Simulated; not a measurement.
# A ladder of settings on glassy Al2O3 (180 atoms), part 3 of 4

Aim: see how far forces, energy, pressure and gap of glassy Al2O3 (180 atoms) move when the settings change, and what each change costs. A setting counts as converged where the r.m.s. difference of forces stays under 1 % of the r.m.s. force.

Kohn-Sham DFT, PBE, PAW (set soft_2), plane waves.

The cell: 72 Al and 108 O. The quench rate of 20 K/ps is orders of magnitude faster than experiment. The network of bonds at the start is that of the classical potential that made the cell. Only the Γ point is sampled in the main run, in a cell whose shortest periodic width is 13 Å.

So far. Step 7 (Charge +1 (smearing 0.025 eV, spin polarised)): Forces differ from the reference by 102 meV/Å r.m.s., 11 % of their size. It took 4.7 times the reference's time (shared host, so rough). The two runs also began from different starting densities, which bears on cycles and time. The charged cell sits on a uniform background, and 5 levels, counted over both spins, are partly filled, with a moment of 0.93 μB; smearing, self-interaction or a start without moments can each leave the charge so.

## Step 9: A run with a doubtful setting

A doubtful change is made on purpose, to see how the program answers.

input.yaml

```yaml
crystal:
  lattice:
    - [12.5958, 0.0, 0.0]
    - [0.0, 12.5958, 0.0]
    - [0.0, 0.0, 12.5958]
  atoms:
    - { symbol: ALx, position: [0.09844, 0.35257, 0.8387] }
    - { symbol: Al, position: [0.63482, 0.66544, 0.25388] }
    - { symbol: Al, position: [0.86758, 0.36187, 0.7569] }
    - { symbol: Al, position: [0.92127, 0.41456, 0.98736] }
    - { symbol: Al, position: [0.47199, 0.66721, 0.40301] }
    - { symbol: Al, position: [0.22901, 0.5698, 0.77552] }
    - { symbol: Al, position: [0.94924, 0.81588, 0.67912] }
    - { symbol: Al, position: [0.31596, 0.52431, 0.01444] }
    - { symbol: Al, position: [0.53604, 0.65996, 0.96498] }
    - { symbol: Al, position: [0.82184, 0.52958, 0.31438] }
    - { symbol: Al, position: [0.21902, 0.123, 0.81561] }
    - { symbol: Al, position: [0.31332, 0.93582, 0.12234] }
    - { symbol: Al, position: [0.99822, 0.14109, 0.72606] }
    - { symbol: Al, position: [0.1506, 0.92797, 0.95966] }
    - { symbol: Al, position: [0.43311, 0.25217, 0.78411] }
    - { symbol: Al, position: [0.09677, 0.42427, 0.51597] }
    - { symbol: Al, position: [0.44478, 0.07908, 0.53462] }
    - { symbol: Al, position: [0.5131, 0.41166, 0.97793] }
    - { symbol: Al, position: [0.80821, 0.58622, 0.67625] }
    - { symbol: Al, position: [0.92797, 0.06018, 0.47744] }
    - { symbol: Al, position: [0.69168, 0.52859, 0.85164] }
    - { symbol: Al, position: [0.10083, 0.62934, 0.43104] }
    - { symbol: Al, position: [0.6795, 0.186, 0.77958] }
    - { symbol: Al, position: [0.79049, 0.16323, 0.5982] }
    - { symbol: Al, position: [0.58165, 0.85669, 0.10955] }
    - { symbol: Al, position: [0.60167, 0.39572, 0.67707] }
    - { symbol: Al, position: [0.18034, 0.76117, 0.63149] }
    - { symbol: Al, position: [0.91103, 0.93986, 0.89069] }
    - { symbol: Al, position: [0.89529, 0.74541, 0.35128] }
    - { symbol: Al, position: [0.42914, 0.16404, 0.18941] }
    - { symbol: Al, position: [0.89799, 0.29668, 0.4032] }
    - { symbol: Al, position: [0.62329, 0.10449, 0.01572] }
    [... 142 atom lines left out ...]
    - { symbol: O, position: [0.20658, 0.89103, 0.39632] }
    - { symbol: O, position: [0.8942, 0.71165, 0.21624] }
    - { symbol: O, position: [0.4678, 0.84475, 0.19663] }
    - { symbol: O, position: [0.98504, 0.09097, 0.15403] }
    - { symbol: O, position: [0.00287, 0.9348, 0.99709] }
    - { symbol: O, position: [0.06912, 0.8403, 0.60198] }
kpoints:
  mp_grid: { grid: [1, 1, 1] }
hamiltonian:
  xc: pbe
scf:
  occupations: { method: fixed }
  max_iter: 50
output:
  forces: true
```

Started as:

```bash
$ dft run input.yaml --threads 4 --pin off --max-ram 8192MiB --backend cpu --events-out ev --progress --plain --runs-dir out
```

Numbers of over 12 decimals in the logs are rounded to 6 here.

The program printed:

```text
Error: YAML parse error: error: line 7 column 17: `ALx` is not an element symbol (H … Og, case-exact)
 --> <input>:7:17
  |
5 |     - [0.0, 0.0, 12.5958]
6 |   atoms:
7 |     - { symbol: ALx, position: [0.09844, 0.35257, 0.8387] }
  |                 ^ `ALx` is not an element symbol (H … Og, case-exact)
8 |     - { symbol: Al, position: [0.63482, 0.66544, 0.25388] }
9 |     - { symbol: Al, position: [0.86758, 0.36187, 0.7569] }
  |
```

Elapsed: 0.02 s, on 4 threads of Arm Neoverse V2, shared host; peak memory 0.036 GiB.

The run ended with an error.

The program's message: “Error: YAML parse error: error: line 7 column 17: `ALx` is not an element symbol (H … Og, case-exact)”

The fault in the input: an unknown element (crystal.atoms[0].symbol = "ALx"). The fix is to type the element's symbol rightly.

## Step 10: Other settings

Changed here: hamiltonian.pseudopotentials.accuracy = "standard" and hamiltonian.pseudopotentials.kind = "nc".

This step: Kohn-Sham DFT, PBE, norm-conserving pseudopotentials, plane waves.

input.yaml

```yaml
crystal:
  lattice:
    - [12.5958, 0.0, 0.0]
    - [0.0, 12.5958, 0.0]
    - [0.0, 0.0, 12.5958]
  atoms:
    [... the 180 atom lines of step 2 ...]
kpoints:
  mp_grid: { grid: [1, 1, 1] }
hamiltonian:
  xc: pbe
  pseudopotentials: { kind: nc, accuracy: standard }
scf:
  occupations: { method: fixed }
output:
  forces: true
  stress: true
  populations: true
  dos:
    method: { smearing: { sigma: 0.1 } }
    de: 0.1
    projected: { site_lists: { Al: [Al], O: [O] } }
  eigenvalues: true
```

The program printed:

```text
[...]
Crystal: 180 atoms, lattice volume = 1998.376 Å³
Basis set: ecut = 1142.878222 eV, 175181 PW (Γ), exchange–correlation on 288×288×288 points (8 copies of the dense FFT grid, shifted against one another)
Bands: 612, of which v1, the nominal top of the filled ones, is band 432 counted from 1 (431 counted from 0)
Symmetry: 1 space group operations
[...]
k-points: 1
[...]
SCF iter   1: F=—  HF=-53515.900906 eV  |F-HF|=—  |Δ(HF+E_count)|=         —  Δρ=1.33e-1  dr2=3.59e2  ethr=3.10e-3  ⟨swp⟩=5.0  Hψ=4248  notcnv=0  defer=174
[...]
SCF iter  12: F=—  HF=-53411.295908 eV  |F-HF|=—  |Δ(HF+E_count)|=   3.18e-7  Δρ=2.54e-6  dr2=1.06e-7  ethr=1.16e-11  ⟨swp⟩=63.0  Hψ=6191  notcnv=0
SCF iter  13: F=-53411.295908 eV  HF=-53411.295908 eV  |F-HF|=2.13e-9  |Δ(HF+E_count)|=   1.36e-8  Δρ=6.21e-7  dr2=5.93e-9  ethr=1.16e-11  ⟨swp⟩=5.0  Hψ=3225  notcnv=0
SCF 1 converged in 13 iterations: F = -53411.295908 eV  dr2 = 5.93e-9
SCF converged after 13 iterations
Free energy (F): -53411.295908 eV
[...]
Internal energy: -53411.295908 eV  (E = F + TS)
E sigma→0 (E₀):  -53411.295908 eV
Fermi energy:    5.610907 eV
[...]
Σ components = -53411.295908   (vs F -53411.295908, Δ=0.00e0)
--- Forces (eV/Å), atoms counted from 1 ---
  atom   1  Al     2.03550111    -0.40209695     1.15820868
  atom   2  Al    -0.00606894    -0.46217497    -1.69515084
  atom   3  Al     0.29838593     0.41659927     1.34114222
  atom   4  Al    -0.38730181    -0.09748771     0.67330394
[...]
atom 180  O     -0.36093491    -0.23257989     0.24960191
  max |Σ_I F_I| component: 9.55e-6 eV/Å
--- Stress (GPa, compression-positive) ---
        6.082045      -0.699201       1.350116
       -0.699201       3.506118      -0.228465
        1.350116      -0.228465       2.076620
  P = ⅓ Tr σ = 3.8883 GPa (38.883 kbar)
--- Band table (eV) ---
[...]
--- Löwdin populations: 180 sites ---
  site symbol       q [e]
     0     Al      1.6152
     1     Al      1.6237
     2     Al      1.6597
[...]
179      O      6.8301
  spilling = 0.008346 (of n_electrons = 864.000000)
```

Wall time 6.6 min (4 threads); peak memory 7.3 GiB.

Forces differ from the reference by 31 meV/Å r.m.s., 3.3 % of their size; the pressure by -0.55 GPa. It took 6.6 min and 13 cycles; the reference's time can't be set against it, since the two runs asked for unlike analyses.

## Step 11: What each setting buys

Differences are against the plane-wave reference (Kohn-Sham DFT, PBE, PAW (set soft_2), plane waves), whose r.m.s. force component is 0.961 eV/Å. Energies are set beside the reference only for runs with its functional, potentials and electron count. The program adds a Pulay correction for the finite basis to its stress, so pressure follows the cutoff otherwise than in a code without one. Times are for 4 threads of Arm Neoverse V2, shared host. The reference's time includes grids, which some other runs skip.

```
                                                                                            run  Δ force, r.m.s. (meV/Å)  share of r.m.s. force (%)  Δ energy (meV/atom)  Δ pressure (GPa)  Δ gap (eV)  cycles     time  host memory (GiB)
                                                                                      reference                        -                          -                    -                 -           -       9     56 s                3.3
                                                                                  cutoff 350 eV                     10.3                       1.08                 53.7            -0.116     -0.0104      10     44 s                2.6
                                                                                  cutoff 600 eV                    0.641                     0.0667                -3.47             0.002      7.0e-4       9     89 s                5.0
                                                                              dispersion D3(BJ)                     5.51                      0.573                    -             -2.72           0       9     56 s                3.3
                                                                     functional r2SCAN (500 eV)                     74.1                       7.72                    -             -5.32       0.626       9  2.1 min                6.1
                                                  charge +1 (smearing 0.025 eV, spin polarised)                      102                       10.6                    -                 -           -      44  4.4 min                5.5
                                                                                   k-mesh 2×2×2                     1.42                      0.148               -0.404            0.0103      0.0012      10   57 min                8.1
hamiltonian.pseudopotentials.accuracy = "standard" and hamiltonian.pseudopotentials.kind = "nc"                     31.4                       3.27                    -            -0.554      0.0012      13  6.6 min                7.3
```

## Step 12: What the reference run shows

With the settings judged, the reference run is read for its physics.

Neighbours are counted within 2.33 Å (O-Al).

Length of the force by element and coordination:

```
element  coordination  atoms  mean length of the force (eV/Å)  spread  least  most
     Al           all     72                             1.65   0.688  0.135  3.63
     Al             4     54                             1.66   0.700  0.135  3.63
     Al             5     16                             1.63   0.671  0.478  2.74
     Al             6      2                             1.33   0.326   1.00  1.65
      O           all    108                             1.39   0.748  0.226  3.78
      O             2     18                             1.43   0.790  0.477  3.56
      O             3     88                             1.37   0.742  0.226  3.78
      O             4      2                             1.84   0.411   1.43  2.25
```

Löwdin charges by element and coordination (they lack the spilled electrons, 0.040 e an atom on average):

```
element  coordination  atoms  mean charge (e)  spread   least    most
     Al           all     72             1.36   0.027    1.27    1.41
     Al             4     54             1.37  0.0194    1.32    1.41
     Al             5     16             1.34  0.0242    1.29    1.38
     Al             6      2             1.28  0.0074    1.27    1.29
      O           all    108           -0.841  0.0206  -0.892  -0.792
      O             2     18           -0.869   0.018  -0.892  -0.825
      O             3     88           -0.836   0.015  -0.874  -0.796
      O             4      2           -0.799  0.0061  -0.805  -0.792
```

States in the cell by windows of 1 eV, zero at the Fermi level; the larger projections on atomic orbitals stand beside the total:

```
from (eV)  to (eV)  total    O p  Al p   O s
      -18      -17   65.7    0.3  10.1  53.1
      -17      -16   38.0    0.2   5.4  30.9
      -16      -15    2.5    0.0   0.4   2.0
      -15       -8    0.0    0.0   0.0   0.0
       -8       -7   24.4   18.3   1.6   0.4
       -7       -6   66.4   50.4   5.6   1.4
       -6       -5   83.1   65.3  10.8   1.8
       -5       -4  101.8   84.8  11.9   1.7
       -4       -3  117.7  104.2   9.4   1.4
       -3       -2  119.9  111.6   5.0   1.0
       -2       -1   90.4   85.7   2.6   0.6
       -1        0   43.0   41.0   1.1   0.2
        0        1    1.3    1.2   0.0   0.0
        1        2    0.0    0.0   0.0   0.0
        2        3    1.5    0.0   0.1   0.4
        3        4    0.6    0.0   0.1   0.2
        4        5   11.6    1.7   3.7   2.6
```

With fixed occupations the program's Fermi level is the highest filled level; weight inside the gap is the broadening of levels at its edges.

Between -21 and -18 eV lie 110 more states.

The levels nearest the highest filled one (over half full), pooled over k-points and spins:

```
level less the highest filled one (eV)  occupation
                                -0.449           2
                                -0.439           2
                                -0.380           2
                                -0.368           2
                                -0.248           2
                                     0           2
                                  2.90           0
                                  4.16           0
                                  4.42           0
                                  4.52           0
                                  4.54           0
                                  4.74           0
```

Electrostatic potential energy in the ac plane at fractional y = 0.132, with atoms of Al and O within 0.2 Å of it. With pseudopotentials it is smooth inside the atoms' cores, unlike the true potential.

Ten even steps from '0' (-27 eV) to '9' (12 eV), each cell a mean:
```
99999999999999999987544568999999999
99999999889999999998877767999999999
99999876678875799999988888999999999
99998645546500079999887777899999999
77888546646620289999875445789999987
54687554457898999999875445789999755
75550027788999999999987666889998646
44650027889999999999999877777888754
78898776678757998999999987544572015
99999754456100677789999986455450005
99999865568423544689999987544576458
99999523789998545652279999877887678
89997000699999877720038999999986667
78877324899999999973256789999988644
67544578889999999986454468999999721
87544578888999999985576468999999987
98765226899999999866444578999999999
99986003899988767524777889999999999
99998546789875444567999999999999999
58986454478874454589999998789999863
38985576467676545789999981017999852
89986444573148888888877771017999988
99998777887689999987544467789999999
99999999999999999986455458999999999
```
Columns run along a (12.6 Å; values clipped at the 3rd and 97th percentile), rows up along c (12.6 Å). Atoms in or near the plane, at fractional coordinates: Al at (0.22, 0.82), Al at (0.00, 0.73), Al at (0.19, 0.14), Al at (0.62, 0.35), O at (0.14, 0.70), O at (0.75, 0.12), O at (0.18, 0.47), O at (0.56, 0.48), O at (0.93, 0.61), O at (0.37, 0.83).

Valence density in the ac plane at fractional y = 0.132, with atoms of Al and O within 0.2 Å of it. It is the smooth field of the valence electrons, not physical close to the nuclei.

Ten steps, logarithmic in the rise over the least value, from '0' (0.0 e/Å³) to '9' (6.3 e/Å³), each cell a mean:
```
00000000001111000011223454310000000
00000111111122210011223565420000000
00001122222466532101123454310000111
21001221124689852100111232100001233
32112221123688752100011122110012344
22345653212344421000112333211012333
12468985311111110000113455421112221
22468975212222110000012455432224553
32235543234676421000001234322357986
31112222236898632111100112211368996
21012343335787532234321111233346764
11124787532344322468863112333323332
32135999631111113589974211222222344
53235787521111112357764211111113577
64223443211011101134432121110013678
43223443211011111233211233210002455
11235786421111123565422233221000112
11136897421112235677532222210000011
32224665321112124565321112221001234
75322332222232112332211135553112467
75322111245654212233211358985312467
43222212357874212344432358985211245
11111111245653211234322345553100111
00000000112321000122211233221000000
```
Columns run along a (12.6 Å), rows up along c (12.6 Å). Atoms in or near the plane, at fractional coordinates: Al at (0.22, 0.82), Al at (0.00, 0.73), Al at (0.19, 0.14), Al at (0.62, 0.35), O at (0.14, 0.70), O at (0.75, 0.12), O at (0.18, 0.47), O at (0.56, 0.48), O at (0.93, 0.61), O at (0.37, 0.83).

Mean Löwdin charges: Al +1.36, O -0.84 e (they miss 0.84 % of the electrons, so they add up to more than the cell's charge).

(Part 3 of 4 ends here.)

[Logs are printed without paths, hosts, clocks, repeated set-up lines and the standing remarks that a program may print on its own settings, such as how far it seeks lower states.]

[Hosts, paths, dates, database ids (printed as entryN), source tags and the programs' standing remarks are cut or masked in the printed files.]
